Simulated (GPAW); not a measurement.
# Ballistic transport through butadiene-1,4-dithiol between two Ag chains, from relaxation to T(E)

Aim: the conductance of butadiene-1,4-dithiol between two Ag chains after relaxation, and whether geometry, basis or functional moves it most.

Method: GPAW LCAO, PAW setups; relaxation of the junction within the symmetry of its start, lead ends held, in the first sound run; inputs show where later runs differ, in GPAW 26.7.0.

**1. Starting point**

The cell holds 24 atoms: 14 Ag, 2 S, 4 H and 4 C. Its edges and angles: a = 11.055 Å, b = 9.000 Å, c = 43.219 Å, α = 90.0°, β = 90.0°, γ = 90.0°. Regions: left lead, 7 atoms (7 Ag); channel, 10 atoms (2 S, 4 H and 4 C); right lead, 7 atoms (7 Ag). Vacuum lies along a and b. The structure is stacked along c, and the current runs across the ab planes.

**2. Relaxation**

Transmission follows bond lengths closely, so the atoms between the held lead ends are relaxed first, within whatever symmetry the start has.

The input, run.py:

```python
import json
from ase import Atoms
from ase.constraints import FixAtoms
from ase.optimize import BFGS
from gpaw import GPAW, FermiDirac

device = Atoms(
    ['Ag', 'Ag', 'Ag', 'Ag', 'Ag', 'Ag', 'Ag', 'S', 'H', 'C', 'C', 'H', 'H', 'C', 'C', 'H', 'S', 'Ag', 'Ag', 'Ag', 'Ag', 'Ag', 'Ag', 'Ag'],
    positions=[
        [5.52739, 4.50000, 1.33000],
        [5.52739, 4.50000, 3.99000],
        [5.52739, 4.50000, 6.65000],
        [5.52739, 4.50000, 9.31000],
        [5.52739, 4.50000, 11.97000],
        [5.52739, 4.50000, 14.63000],
        [5.52739, 4.50000, 17.29000],
        [3.62807, 4.49999, 18.82173],
        [6.15741, 4.50000, 20.18711],
        [4.06890, 4.49999, 20.49425],
        [5.34348, 4.50000, 20.90922],
        [3.25000, 4.49999, 21.20820],
        [7.80477, 4.49999, 22.01120],
        [5.71130, 4.50000, 22.31019],
        [6.98588, 4.49999, 22.72515],
        [4.89736, 4.50000, 23.03230],
        [7.42670, 4.49999, 24.39767],
        [5.52739, 4.50000, 25.92940],
        [5.52739, 4.50000, 28.58940],
        [5.52739, 4.50000, 31.24940],
        [5.52739, 4.50000, 33.90940],
        [5.52739, 4.50000, 36.56940],
        [5.52739, 4.50000, 39.22940],
        [5.52739, 4.50000, 41.88940]],
    cell=[[11.05477, 0.0, 0.0], [0.0, 9.0, 0.0], [0.0, 0.0, 43.2194]],
    pbc=True)

device.set_constraint(FixAtoms([0, 1, 2, 3, 4, 5, 18, 19, 20, 21, 22, 23]))
device.calc = GPAW(mode='lcao', basis='dzp', xc='PBE', h=0.18,
                   kpts={'size': (1, 1, 2), 'gamma': True},
                   symmetry={'tolerance': 1e-3, 'extra_ids': [1, 1, 1, 1, 1, 1, 0, 0, 0, 0, 0, 0, 0, 0, 0, 0, 0, 0, 1, 1, 1, 1, 1, 1]},
                   occupations=FermiDirac(0.1), maxiter=250,
                   mixer=dict(beta=0.1, nmaxold=8, weight=100.0),
                   convergence=dict(density=0.0001), txt='relax.txt')
path = []
opt = BFGS(device, maxstep=0.15)
opt.attach(lambda: path.append((device.get_potential_energy(), device.positions.tolist(), device.get_forces().tolist())))
relaxed = bool(opt.run(fmax=0.05, steps=50))
json.dump(dict(relaxed=relaxed, path=path, positions=device.positions.tolist(), moments=device.get_magnetic_moments().tolist(),
               forces=device.get_forces(apply_constraint=False).tolist()), open('result.json', 'w'))
```

Run with:

```sh
OMP_NUM_THREADS=1 OPENBLAS_NUM_THREADS=1 python run.py
```

The program printed:

```text
Step          Energy          fmax
BFGS:    0      -68.243715        3.124066
BFGS:    1      -68.416914        1.866545
BFGS:    2      -68.462419        0.495662
BFGS:    3      -68.479192        0.379012
BFGS:    4      -68.511694        0.454279
BFGS:    5      -68.523191        0.309755
BFGS:    6      -68.543387        0.257732
BFGS:    7      -68.552926        0.231094
BFGS:    8      -68.557555        0.182929
BFGS:    9      -68.561750        0.154761
BFGS:   10      -68.564026        0.178481
BFGS:   11      -68.566329        0.358389
BFGS:   12      -68.570660        0.154679
BFGS:   13      -68.572083        0.115238
BFGS:   14      -68.573055        0.173815
BFGS:   15      -68.574403        0.150713
[...]
BFGS:   39      -68.756161        0.110490
BFGS:   40      -68.760703        0.150034
BFGS:   41      -68.762541        0.109323
BFGS:   42      -68.763660        0.066864
BFGS:   43      -68.764050        0.063753
BFGS:   44      -68.764288        0.091833
BFGS:   45      -68.763415        0.126896
BFGS:   46      -68.764797        0.028362
```

Elapsed: 51 min, on 1 thread of Arm Neoverse V1, shared host; peak memory 2.3 GiB.

The steps of the relaxation (22 of 47):

```
step  energy less that of the first step (eV)  largest force (eV/Å)
   1                                   0.0000                3.1241
   3                                  -0.2182                0.4957
   5                                  -0.2677                0.4543
   8                                  -0.3093                0.2311
  10                                  -0.3181                0.1548
  12                                  -0.3230                0.3584
  14                                  -0.3285                0.1152
  16                                  -0.3308                0.1507
  19                                   0.2639                2.9015
  21                                  -0.3354                0.0968
  23                                  -0.3383                0.1492
  25                                  -0.3440                0.1626
  27                                  -0.3527                0.3441
  29                                  -0.3813                0.5242
  32                                  -0.4678                0.3377
  34                                  -0.4825                0.2006
  36                                  -0.5006                0.2675
  38                                  -0.5112                0.2610
  40                                  -0.5157                0.1105
  43                                  -0.5238                0.0669
  45                                  -0.5242                0.0918
  47                                  -0.5247                0.0284
```

The atoms that moved most (Å):

```
atom      dx     dy      dz  length
Ag18   1.027  0.000   0.184   1.044
 Ag7  -1.027  0.000  -0.184   1.044
  S8  -0.488  0.000   0.282   0.564
 S17   0.488  0.000  -0.282   0.564
 H13   0.036  0.000  -0.263   0.265
 H12  -0.036  0.000   0.263   0.265
 C15   0.139  0.000  -0.123   0.185
 C10  -0.139  0.000   0.123   0.185
```

The relaxation lowered the energy of the cell by 0.525 eV (energies extrapolated to zero smearing; the optimiser's log prints free energies). The largest force left on a free atom is 0.028 eV/Å.

**3. Double-zeta polarised basis**

The script solves lead and junction separately, takes H and S in the orbital basis, and joins semi-infinite leads through their self-energies; the dzp basis is the working standard.

This step: GPAW LCAO, PAW setups; Landauer transmission from Green's functions with principal layers (ASE), zero bias (GPAW 26.7.0).

The input, run.py:

```python
import json
import numpy as np
from ase import Atoms
from ase.transport.calculators import TransportCalculator
from gpaw import GPAW, FermiDirac
from gpaw.lcao.tools import get_lcao_hamiltonian
from scipy.linalg import eigh

# The junction with lead layers at both ends, along the third cell vector
device = Atoms(
    ['Ag', 'Ag', 'Ag', 'Ag', 'Ag', 'Ag', 'Ag', 'S', 'H', 'C', 'C', 'H', 'H', 'C', 'C', 'H', 'S', 'Ag', 'Ag', 'Ag', 'Ag', 'Ag', 'Ag', 'Ag'],
    positions=[
        [5.52739, 4.50000, 1.33000],
        [5.52739, 4.50000, 3.99000],
        [5.52739, 4.50000, 6.65000],
        [5.52739, 4.50000, 9.31000],
        [5.52739, 4.50000, 11.97000],
        [5.52739, 4.50000, 14.63000],
        [4.49999, 4.50000, 17.10640],
        [3.14027, 4.49999, 19.10418],
        [6.03576, 4.50000, 20.10923],
        [3.93005, 4.49999, 20.61693],
        [5.29426, 4.50000, 20.93908],
        [3.21429, 4.49999, 21.47108],
        [7.84048, 4.49999, 21.74832],
        [5.76052, 4.50000, 22.28033],
        [7.12473, 4.49999, 22.60247],
        [5.01901, 4.50000, 23.11018],
        [7.91450, 4.49999, 24.11522],
        [6.55479, 4.50000, 26.11300],
        [5.52739, 4.50000, 28.58940],
        [5.52739, 4.50000, 31.24940],
        [5.52739, 4.50000, 33.90940],
        [5.52739, 4.50000, 36.56940],
        [5.52739, 4.50000, 39.22940],
        [5.52739, 4.50000, 41.88940]],
    cell=[[11.05477, 0.0, 0.0], [0.0, 9.0, 0.0], [0.0, 0.0, 43.2194]],
    pbc=True)

# One principal layer of the lead: the first 4 atoms of the device
lead = Atoms(
    ['Ag', 'Ag', 'Ag', 'Ag'],
    positions=[
        [5.52739, 4.50000, 1.33000],
        [5.52739, 4.50000, 3.99000],
        [5.52739, 4.50000, 6.65000],
        [5.52739, 4.50000, 9.31000]],
    cell=[[11.05477, 0.0, 0.0], [0.0, 9.0, 0.0], [0.0, 0.0, 10.64]],
    pbc=True)

settings = dict(mode='lcao', basis='dzp', xc='PBE', h=0.2,
                occupations=FermiDirac(0.1), maxiter=250,
                mixer=dict(beta=0.1, nmaxold=8, weight=100.0),
                convergence=dict(density=0.0001))
energies = np.arange(-2, 2 + 1e-9, 0.025)
eta = 0.0001
n1, n2 = 1, 1
# k and -k transmit alike, so half of the mesh across the current serves
mesh = [(i, j) for i in range(n1) for j in range(n2) if (i, j) <= (-i % n1, -j % n2)]
weights = np.array([1 if (i, j) == (-i % n1, -j % n2) else 2 for i, j in mesh]) / (n1 * n2)


def ground_state(atoms, size, txt):
    atoms.calc = GPAW(kpts={'size': size, 'gamma': True}, symmetry={'tolerance': 1e-3}, txt=txt, **settings)
    atoms.get_potential_energy()
    return atoms.calc.get_fermi_level()


def blocks(atoms, fermi, points, nz, cells):
    """H - E_F S and S between cell 0 and the cells above it, at each point across the current."""
    kz = np.arange(nz) / nz
    calc = atoms.calc.fixed_density(kpts=[(*k, z) for k in points for z in kz], symmetry='off', txt=None)
    H, S = get_lcao_hamiltonian(calc)
    H = (H - fermi * S).reshape(len(H), len(points), nz, *S.shape[1:])
    S = S.reshape(H.shape[1:])
    phases = [np.exp(-2j * np.pi * kz * R) / nz for R in cells]
    return [(np.einsum('skzij,z->ksij', H, p), np.einsum('kzij,z->kij', S, p)) for p in phases]


def pair(a, b):
    return np.block([[a, b], [b.T.conj(), a]])


def count_channels(h, s, cells, nk=240):
    """Half the number of times that the lead's bands cross each energy, unfolded to its shortest repeat."""
    b = len(h) // cells
    bands = []
    for k in (np.arange(nk + 1) + 0.5) / nk:
        hk, sk = h[:b, :b].copy(), s[:b, :b].copy()
        for R in range(1, cells):
            phase, block = np.exp(2j * np.pi * k * R), slice(R * b, (R + 1) * b)
            hk += h[:b, block] * phase + (h[:b, block] * phase).T.conj()
            sk += s[:b, block] * phase + (s[:b, block] * phase).T.conj()
        w, u = eigh(sk)
        x = u[:, w > 1e-5] / w[w > 1e-5]**0.5  # drop near-dependent combinations
        bands.append(np.r_[eigh(x.T.conj() @ hk @ x, eigvals_only=True), [1e9] * (w <= 1e-5).sum()])
    below = np.array(bands)[:, :, None] < energies
    return (below[1:] != below[:-1]).sum((0, 1)) / 2


fermi_lead = ground_state(lead, (1, 1, 11), 'lead.txt')
fermi_device = ground_state(device, (1, 1, 2), 'device.txt')
T, channels, eigen, tail, misfit, shifts = [], [], [], 0.0, 0.0, []
for first in range(0, len(mesh), 192):
    points = [(i / n1, j / n2) for i, j in mesh[first:first + 192]]
    (H0k, S0k), (H1k, S1k), (H2k, _) = blocks(lead, fermi_lead, points, 5, range(3))
    [(Hk, Sk)] = blocks(device, fermi_device, points, 2, [0])
    tail = max(tail, abs(H2k).max())
    for H0, S0, H1, S1, H, S in zip(H0k, S0k, H1k, S1k, Hk, Sk):
        n = len(S0)
        # Shift the lead onto the potential of the device's first layer
        shift = ((H[:, 0, 0] - H0[:, 0, 0]) / S0[0, 0]).real.mean()
        shifts.append(shift)
        misfit = max(misfit, abs(H[:, :n, :n] - H0 - shift * S0).max())
        Tk, Ck, Ek = [], [], []
        for s in range(len(H)):
            t = s % len(H0)  # a lead without moments serves both spins
            h1, s1 = pair(H0[t] + shift * S0, H1[t] + shift * S1), pair(S0, S1)
            leads = dict(h1=h1, s1=s1, energies=energies, eta=eta, eta1=eta, eta2=eta)
            calc = TransportCalculator(h=H[s], s=S, eigenchannels=3, **leads)
            Tk.append(calc.get_transmission())
            Ek.append(np.sort(calc.eigenchannels_ne, axis=0)[::-1])
            Ck.append(count_channels(h1, s1, 8))
        T.append(Tk)
        channels.append(Ck)
        eigen.append(Ek)
T, channels = np.array(T), np.array(channels)
mean, open_channels = np.einsum('kse,k->se', T, weights), np.einsum('kse,k->se', channels, weights)

print(f'basis functions: device {len(S)}, principal layer {n}')
print(f'Fermi level: lead {fermi_lead:.4f} eV, device {fermi_device:.4f} eV; lead shifted by {np.mean(shifts):.4f} eV')
print(f'largest coupling past the next layer {tail:.2e} eV, largest misfit of the first layer {misfit:.3f} eV')
print('  E-E_F (eV)   ' + 'T (one spin)  channels')
for e, t, c in zip(energies, mean.T, open_channels.T):
    print(f'{e:10.3f}  ', *[f'{x:11.4e}' for x in t], *[f'{x:9.4f}' for x in c])

kT = 8.617333e-5 * 300
fine = np.linspace(energies[0], energies[-1], 4001)
both = np.exp(np.interp(fine, energies, np.log(np.maximum(mean.sum(0) * 2 / len(mean), 1e-30))))
fermi = lambda mu: 1 / (1 + np.exp(np.clip((fine - mu) / kT, -200, 200)))
slope = fermi(0) * (1 - fermi(0)) / kT
G = np.trapezoid(both * slope, fine) / 2
seebeck = -np.trapezoid(both * slope * fine, fine) / (2 * G * 300) * 1e6
print(f'conductance at 300 K: {G:.5g} G0 a cell; thermopower {seebeck:.4g} uV/K')
bias = [0.1, 0.2, 0.5, 1.0, 1.5, 2.0]
current = [38.74 * np.trapezoid(both * (fermi(V / 2) - fermi(-V / 2)), fine) for V in bias]
for V, I in zip(bias, current):
    print(f'current from the zero-bias T(E) at {V} V: {I:.5g} uA')
zero = abs(energies).argmin()
json.dump(dict(energies=energies.tolist(), T=mean.tolist(), channels=open_channels.tolist(), G=G, seebeck=seebeck,
               bias=bias, current=current, tail=tail, misfit=misfit, shift=np.mean(shifts), n_device=len(S), n_lead=n,
               fermi=[fermi_lead, fermi_device], energy=device.get_potential_energy(),
               moments=device.get_magnetic_moments().tolist(), mesh=mesh, weights=weights.tolist(),
               T_k=T[:, :, zero].tolist(), eigen=np.array(eigen[0]).tolist()), open('result.json', 'w'))
```

The program printed:

```text
basis functions: device 476, principal layer 108
Fermi level: lead -3.9611 eV, device -3.8291 eV; lead shifted by 0.0006 eV
largest coupling past the next layer 3.56e-05 eV, largest misfit of the first layer 0.136 eV
  E-E_F (eV)   T (one spin)  channels
    -2.000    7.4216e-02    3.0000
    -1.975    6.8711e-02    3.0000
    -1.950    6.2527e-02    3.0000
    -1.925    5.5966e-02    3.0000
    -1.900    4.9373e-02    3.0000
    -1.875    4.2982e-02    3.0000
    -1.850    3.6737e-02    3.0000
    -1.825    2.9952e-02    3.0000
    -1.800    2.0180e-02    3.0000
    -1.775    9.3210e-04    1.0000
    -1.750    8.6057e-04    1.0000
    -1.725    7.8595e-04    1.0000
    -1.700    7.1369e-04    1.0000
    -1.675    6.4010e-04    1.0000
    -1.650    5.4967e-04    1.0000
    -1.625    3.9244e-04    1.0000
[...]
1.825    3.6543e-06    1.0000
     1.850    4.0310e-06    1.0000
     1.875    4.4207e-06    1.0000
     1.900    4.8219e-06    1.0000
     1.925    5.2328e-06    1.0000
     1.950    5.6515e-06    1.0000
     1.975    6.0755e-06    1.0000
     2.000    6.5026e-06    1.0000
conductance at 300 K: 3.4019e-05 G0 a cell; thermopower 12.7 uV/K
current from the zero-bias T(E) at 0.1 V: 0.00026324 uA
current from the zero-bias T(E) at 0.2 V: 0.00052444 uA
current from the zero-bias T(E) at 0.5 V: 0.0012746 uA
current from the zero-bias T(E) at 1.0 V: 0.002321 uA
current from the zero-bias T(E) at 1.5 V: 0.0031147 uA
current from the zero-bias T(E) at 2.0 V: 0.0034788 uA
```

The job ended after 2.9 min (1 thread; peak memory 1.8 GiB).

This step gave:

```
conductance                                             : 3.40e-5 G₀
thermopower                                             : 12.70 μV/K
largest coupling past the next principal layer          : 3.56e-5 eV
largest misfit of the first principal layer             : 0.1357 eV
shift that aligns the lead                              : 5.71e-4 eV
basis functions of the junction                         : 476
basis functions of a principal layer                    : 108
transmission at the Fermi level (one spin)              : 3.41e-5
open channels of the lead at the Fermi level (one spin) : 1
```

One spin. Table of transmission, zone mean by energy, zero at the Fermi level:

```
energy (eV)  transmission, zone mean
     -2.000                   0.0742
     -1.900                   0.0494
     -1.800                   0.0202
     -1.700                   7.1e-4
     -1.600                   1.8e-7
     -1.500                        0
     -1.400                  3.6e-12
     -1.300                        0
     -1.200                        0
     -1.100                        0
     -1.000                   1.3e-6
     -0.900                   1.2e-5
     -0.800                   2.5e-5
     -0.700                   3.2e-5
     -0.600                   3.5e-5
     -0.500                   3.7e-5
     -0.400                   4.0e-5
     -0.300                   4.2e-5
     -0.200                   4.2e-5
     -0.100                   3.9e-5
      0.000                   3.4e-5
      0.100                   2.8e-5
      0.200                   2.2e-5
      0.300                   1.7e-5
      0.400                   1.3e-5
      0.500                   9.7e-6
      0.600                   7.4e-6
      0.700                   5.5e-6
      0.800                   3.9e-6
      0.900                   2.7e-6
      1.000                   1.7e-6
      1.100                   8.6e-7
      1.200                   3.1e-7
      1.300                   2.3e-8
      1.400                   3.5e-8
      1.500                   3.7e-7
      1.600                   1.0e-6
      1.700                   2.0e-6
      1.800                   3.3e-6
      1.900                   4.8e-6
      2.000                   6.5e-6
```

Crossings of the lead's bands, unfolded to its shortest repeat. Open channels, zone mean against energy, zero at the Fermi level:

energy (eV), open channels, zone mean and a bar:
```
   -2.000       3.00 ##############################
   -1.900       3.00 ##############################
   -1.800       3.00 ##############################
   -1.700       1.00 ##########
   -1.600       0.00 
   -1.500       0.00 
   -1.400       0.00 
   -1.300       0.00 
   -1.200       0.00 
   -1.100       0.00 
   -1.000       1.00 ##########
   -0.900       1.00 ##########
   -0.800       1.00 ##########
   -0.700       1.00 ##########
   -0.600       1.00 ##########
   -0.500       1.00 ##########
   -0.400       1.00 ##########
   -0.300       1.00 ##########
   -0.200       1.00 ##########
   -0.100       1.00 ##########
    0.000       1.00 ##########
    0.100       1.00 ##########
    0.200       1.00 ##########
    0.300       1.00 ##########
    0.400       1.00 ##########
    0.500       1.00 ##########
    0.600       1.00 ##########
    0.700       1.00 ##########
    0.800       1.00 ##########
    0.900       1.00 ##########
    1.000       1.00 ##########
    1.100       1.00 ##########
    1.200       1.00 ##########
    1.300       1.00 ##########
    1.400       1.00 ##########
    1.500       1.00 ##########
    1.600       1.00 ##########
    1.700       1.00 ##########
    1.800       1.00 ##########
    1.900       1.00 ##########
    2.000       1.00 ##########
```

Not self-consistent under bias; the bias window is split evenly. Table of current through one cell, from the zero-bias transmission by bias:

```
bias (V)  current through one cell, from the zero-bias transmission (nA)
   0.100                                                           0.263
   0.200                                                           0.524
   0.500                                                            1.27
   1.000                                                            2.32
   1.500                                                            3.11
   2.000                                                            3.48
```

(Part 1 of 4 ends here.)

[Logs are printed without paths, hosts, clocks, repeated set-up lines and the standing remarks that a program may print on its own settings, such as how far it seeks lower states.]

[Hosts, paths, dates, database ids (printed as entryN), source tags and the programs' standing remarks are cut or masked in the printed files.]
